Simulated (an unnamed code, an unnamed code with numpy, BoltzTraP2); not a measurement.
# Band extrema and thermoelectric coefficients of LiLaO2 (invented, alpha-NaFeO2 type), part 3 of 4

How do electrons and holes move in LiLaO2 (invented, alpha-NaFeO2 type)? Find the band edges, their curvature and the transport coefficients against doping.

unnamed code; DFT PBE, scalar-relativistic, plane waves, PAW.

So far. Step 6 (Bands over the whole zone): On this path the gap is indirect, 4.08 eV, with the valence top at L and the conduction bottom at F. The least direct gap is 4.45 eV. Step 9 (Curvature at the band edges): The refined gap is 4.084 eV, 59 meV under the value on the ground-state mesh, which misses an extremum. Spin–orbit coupling is left out, and with these heavy atoms it can move the edges and change the masses.

## (10) Transport from the interpolated bands

The bands are interpolated by star functions and summed on a fine mesh. With rigid bands and one relaxation time τ, the Seebeck coefficient is free of τ and the conductivities scale with it.

This step: DFT PBE, scalar-relativistic, plane waves, PAW (unnamed code with numpy post-processing).

This step gave:

* hole density-of-states mass at 300 K: 3.44 m_e, all valleys
* electron density-of-states mass at 300 K: 5.74 m_e, all valleys; rough where light
* gap used: 4.084 eV

Rigid bands, constant relaxation time; rows that the mesh does not resolve are left out; y agrees with x. Transport, by row, the first 40 of 48 rows:

```
T (K)  doping (cm^-3, + holes)  mu - E_VBM (eV)  S x (uV/K)  S z (uV/K)  sigma/tau x (1/(Ω m s))  sigma/tau z (1/(Ω m s))  kappa_e/tau x (W/(m K s))  kappa_e/tau z (W/(m K s))  S² sigma/tau x (W/(m K² s))  S² sigma/tau z (W/(m K² s))  R_H, B along z (cm³/C)  Lorenz number (1e-8 V²/K²)  conductivity mass (m_e)  minority/majority carriers  mean S with tau ~ 1/DOS (uV/K)
  300                 -1.00e21            4.128      -183.9      -147.4                  8.68e18                  1.16e19                    5.75e13                    5.89e13                      2.93e11                      2.52e11                -0.00343                           2                     2.92                    7.20e-71                           -91.5
  300                 -3.00e20            4.086      -266.3      -233.5                  2.70e18                  3.94e18                    1.83e13                    1.97e13                      1.91e11                      2.15e11                 -0.0125                        2.01                     2.72                    1.20e-69                          -165.9
  300                 -1.00e20            4.054      -352.4      -321.5                  9.15e17                  1.37e18                    6.23e12                    6.79e12                      1.14e11                      1.42e11                  -0.039                           2                     2.64                    1.30e-68                          -250.8
  300                 -3.00e19            4.021      -452.8      -422.7                  2.76e17                  4.17e17                    1.88e12                    2.06e12                      5.67e10                      7.46e10                  -0.132                           2                     2.61                    1.50e-67                            -351
  300                 -1.00e19            3.992      -546.5      -516.7                  9.23e16                  1.40e17                    6.29e11                    6.90e11                      2.76e10                      3.73e10                  -0.398                           2                     2.61                    1.40e-66                          -444.6
  300                 -3.00e18            3.961      -649.9      -620.1                  2.77e16                  4.20e16                    1.89e11                    2.07e11                      1.17e10                      1.62e10                   -1.33                           2                      2.6                    1.50e-65                            -548
  300                 -1.00e18            3.933      -744.5      -714.7                  9.24e15                  1.40e16                    6.29e10                    6.91e10                       5.12e9                       7.16e9                   -3.98                           2                      2.6                    1.40e-64                          -642.5
  300                 -1.00e17            3.873      -942.8      -913.1                  9.24e14                  1.40e15                     6.29e9                     6.91e9                       8.21e8                       1.17e9                   -39.8                           2                      2.6                    1.40e-62                          -840.9
  300                  1.00e17           0.1908       865.7       872.1                  2.70e15                  1.85e15                    1.69e10                    1.22e10                       2.02e9                       1.41e9                    45.1                        2.12                     1.17                    1.40e-62                           792.6
  300                  1.00e18           0.1312       667.4       673.8                  2.70e16                  1.85e16                    1.69e11                    1.22e11                      1.20e10                       8.39e9                    4.51                        2.12                     1.17                    1.40e-64                           594.3
  300                  3.00e18           0.1027       572.9       579.2                  8.08e16                  5.55e16                    5.08e11                    3.65e11                      2.65e10                      1.86e10                     1.5                        2.12                     1.17                    1.50e-65                           499.8
  300                  1.00e19           0.0712       469.6         476                  2.69e17                  1.85e17                    1.69e12                    1.22e12                      5.94e10                      4.19e10                    0.45                        2.12                     1.17                    1.40e-66                           396.7
  300                  3.00e19           0.0418       376.4       382.9                  8.06e17                  5.54e17                    5.09e12                    3.66e12                      1.14e11                      8.13e10                    0.15                        2.13                     1.17                    1.40e-67                           303.8
  300                  1.00e20           0.0074       277.6       284.3                  2.67e18                  1.84e18                    1.70e13                    1.22e13                      2.06e11                      1.49e11                  0.0444                        2.15                     1.18                    1.10e-68                           206.2
  300                  3.00e20          -0.0298       195.6       202.2                  7.87e18                  5.51e18                    5.12e13                    3.70e13                      3.01e11                      2.25e11                  0.0144                        2.19                     1.19                    9.10e-70                           126.7
  300                  1.00e21          -0.0851       123.3         129                  2.49e19                  1.81e19                    1.67e14                    1.22e14                      3.79e11                      3.01e11                 0.00404                        2.24                     1.25                    3.20e-71                            60.3
  600                 -1.00e21            4.076      -267.7      -214.6                  7.83e18                  7.78e18                    7.22e13                    4.72e13                      5.62e11                      3.58e11                -0.00152                        1.36                     3.61                    3.50e-35                          -185.2
  600                 -3.00e20            4.007      -367.2      -314.7                  2.39e18                  2.51e18                    2.24e13                    1.51e13                      3.22e11                      2.48e11                -0.00612                        1.37                     3.48                    4.40e-34                          -277.6
  600                 -1.00e20            3.949      -460.4      -408.2                  8.00e17                  8.54e17                    7.57e12                    5.15e12                      1.70e11                      1.42e11                 -0.0193                        1.38                     3.44                    4.10e-33                          -368.8
  600                 -3.00e19            3.886      -563.6      -511.5                  2.41e17                  2.58e17                    2.28e12                    1.56e12                      7.64e10                      6.76e10                 -0.0655                        1.38                     3.43                    4.60e-32                          -471.3
  600                 -1.00e19            3.829      -658.1        -606                  8.02e16                  8.63e16                    7.61e11                    5.20e11                      3.47e10                      3.17e10                  -0.197                        1.38                     3.43                    4.20e-31                          -565.6
  600                 -3.00e18            3.767      -761.8      -709.7                  2.41e16                  2.59e16                    2.28e11                    1.56e11                      1.40e10                      1.30e10                  -0.659                        1.38                     3.42                    4.70e-30                          -669.2
  600                 -1.00e18             3.71      -856.5      -804.4                  8.02e15                  8.64e15                    7.61e10                    5.20e10                       5.89e9                       5.59e9                   -1.98                        1.38                     3.42                    4.20e-29                          -763.9
  600                 -1.00e17            3.591       -1055       -1003                  8.02e14                  8.64e14                     7.61e9                     5.20e9                       8.93e8                       8.69e8                   -19.8                        1.38                     3.42                    4.20e-27                          -962.3
  600                  1.00e17           0.4503       984.8       991.5                  2.32e15                  1.69e15                    2.75e10                    2.02e10                       2.25e9                       1.66e9                    39.7                        1.98                     1.33                    4.20e-27                           896.9
  600                  1.00e18           0.3313       786.4       793.1                  2.32e16                  1.69e16                    2.75e11                    2.02e11                      1.44e10                      1.06e10                    3.97                        1.98                     1.33                    4.20e-29                           698.5
  600                  3.00e18           0.2744       691.7       698.4                  6.97e16                  5.06e16                    8.24e11                    6.06e11                      3.33e10                      2.47e10                    1.32                        1.98                     1.34                    4.70e-30                           603.9
  600                  1.00e19            0.212       588.1       594.8                  2.32e17                  1.69e17                    2.75e12                    2.02e12                      8.03e10                      5.97e10                   0.397                        1.98                     1.34                    4.20e-31                           500.3
  600                  3.00e19           0.1548       493.9       500.6                  6.95e17                  5.06e17                    8.23e12                    6.05e12                      1.70e11                      1.27e11                   0.132                        1.98                     1.34                    4.60e-32                           406.2
  600                  1.00e20            0.091       391.7       398.3                  2.31e18                  1.68e18                    2.73e13                    2.01e13                      3.54e11                      2.66e11                  0.0393                        1.98                     1.34                    4.00e-33                           304.4
  600                  3.00e20           0.0299       301.2       307.4                  6.83e18                  5.00e18                    8.09e13                    5.96e13                      6.20e11                      4.72e11                  0.0129                        1.98                     1.36                    4.10e-34                             215
  600                  1.00e21          -0.0455       209.7       214.9                  2.18e19                  1.62e19                    2.59e14                    1.92e14                      9.59e11                      7.47e11                 0.00365                        1.98                     1.41                    2.90e-35                             127
  900                 -1.00e21            4.007      -299.7      -245.9                  6.99e18                  5.54e18                    6.69e13                    3.39e13                      6.28e11                      3.35e11                 5.88e-4                       0.954                     4.33                    5.10e-23                            -249
  900                 -3.00e20            3.909      -402.7      -349.1                  2.12e18                  1.75e18                    2.05e13                    1.06e13                      3.44e11                      2.13e11                 9.79e-4                       0.955                     4.23                    6.10e-22                          -346.7
  900                 -1.00e20            3.822      -497.1      -443.6                  7.10e17                  5.91e17                    6.86e12                    3.56e12                      1.76e11                      1.16e11                 0.00209                       0.955                      4.2                    5.60e-21                          -439.6
  900                 -3.00e19            3.728      -600.8      -547.3                  2.13e17                  1.78e17                    2.06e12                    1.07e12                      7.70e10                      5.34e10                   0.006                       0.955                     4.19                    6.20e-20                          -542.7
  900                 -1.00e19            3.643      -695.4        -642                  7.11e16                  5.95e16                    6.88e11                    3.58e11                      3.44e10                      2.45e10                  0.0171                       0.955                     4.19                    5.60e-19                          -637.2
  900                 -3.00e18             3.55      -799.2      -745.7                  2.13e16                  1.78e16                    2.06e11                    1.08e11                      1.36e10                       9.93e9                  0.0562                       0.955                     4.19                    6.20e-18                          -740.9
  900                 -1.00e18            3.464      -893.9      -840.4                  7.11e15                  5.95e15                    6.88e10                    3.58e10                       5.68e9                       4.20e9                   0.168                       0.955                     4.19                    5.60e-17                          -835.5
  900                 -1.00e17            3.286       -1092       -1039                  7.11e14                  5.95e14                     6.88e9                     3.58e9                       8.49e8                       6.42e8                    1.67                       0.955                     4.19                    5.60e-15                           -1034
```

Mean of the diagonal. Table of Seebeck coefficient by p-type doping:

| p-type doping (cm^-3) | 300 K (μV/K) | 600 K (μV/K) | 900 K (μV/K) |
| --- | --- | --- | --- |
| 1.0e17 | 868 | 987 | 1052 |
| 1.0e18 | 670 | 789 | 854 |
| 3.0e18 | 575 | 694 | 759 |
| 1.0e19 | 472 | 590 | 655 |
| 3.0e19 | 379 | 496 | 561 |
| 1.0e20 | 280 | 394 | 458 |
| 3.0e20 | 198 | 303 | 365 |
| 1.0e21 | 125 | 211 | 266 |

The density of states has structure finer than the step of the table below, so its rows give means over 0.25 eV, whole bins alone (the curve runs from -1.5 to 5.58 eV). Peaks (eV: height): -0.700: 7.30, 4.300: 7.59, 5.460: 34.9.

Table of density of states by energy, zero at the valence-band maximum; means over each step:

```csv
energy (eV),density of states (states/eV/cell)
-1.25,3.17
-1.00,4.33
-0.75,6.56
-0.50,6.49
-0.25,3.85
0.00,0.399
0.25,0
0.50,0
0.75,0
1.00,0
1.25,0
1.50,0
1.75,0
2.00,0
2.25,0
2.50,0
2.75,0
3.00,0
3.25,0
3.50,0
3.75,0
4.00,0.145
4.25,4.78
4.50,2.78
4.75,1.62
5.00,5.99
5.25,13.0
```

Settings: bands on 18×18×18 points, 3241 star functions (5 a point), sums on 112×112×112; no shift of the gap.

The thermal density-of-states mass of electrons, 5.7 mₑ, differs from 4.5 mₑ from the curvature and the valley count: higher valleys or non-parabolic bands add states within kT.

Measured cost of this study's runs, whether or not they are used above (unnamed code, PBE, LiLaO2, 4 atoms, cutoff 420 eV), all on 2 threads of Arm Neoverse V2, shared host:

| run | k-mesh | dense mesh | runs | wall time |
| --- | --- | --- | --- | --- |
| SCF | 6×6×6 | – | 1 | 0.84 s |
| cell relaxation | 9×9×9 | – | 3 | 6.7 to 18 s each |
| SCF | 9×9×9 | – | 1 | 2 s |
| SCF, dense-mesh levels and bands, from a saved state | 9×9×9 | 18×18×18 | 1 | 10 s |
| SCF and states at listed k-points, from a saved state | 9×9×9 | – | 3 | 2.6 to 5.3 s each |

(Continued in part 4 of 4.)

[Launcher and loader lines and one remark on files are left out of these logs.]

[Logs are printed without paths, hosts, clocks, repeated set-up lines and the standing remarks that a program may print on its own settings, such as how far it seeks lower states.]

[Hosts, paths, dates, database ids (printed as entryN), source tags and the programs' standing remarks are cut or masked in the printed files.]
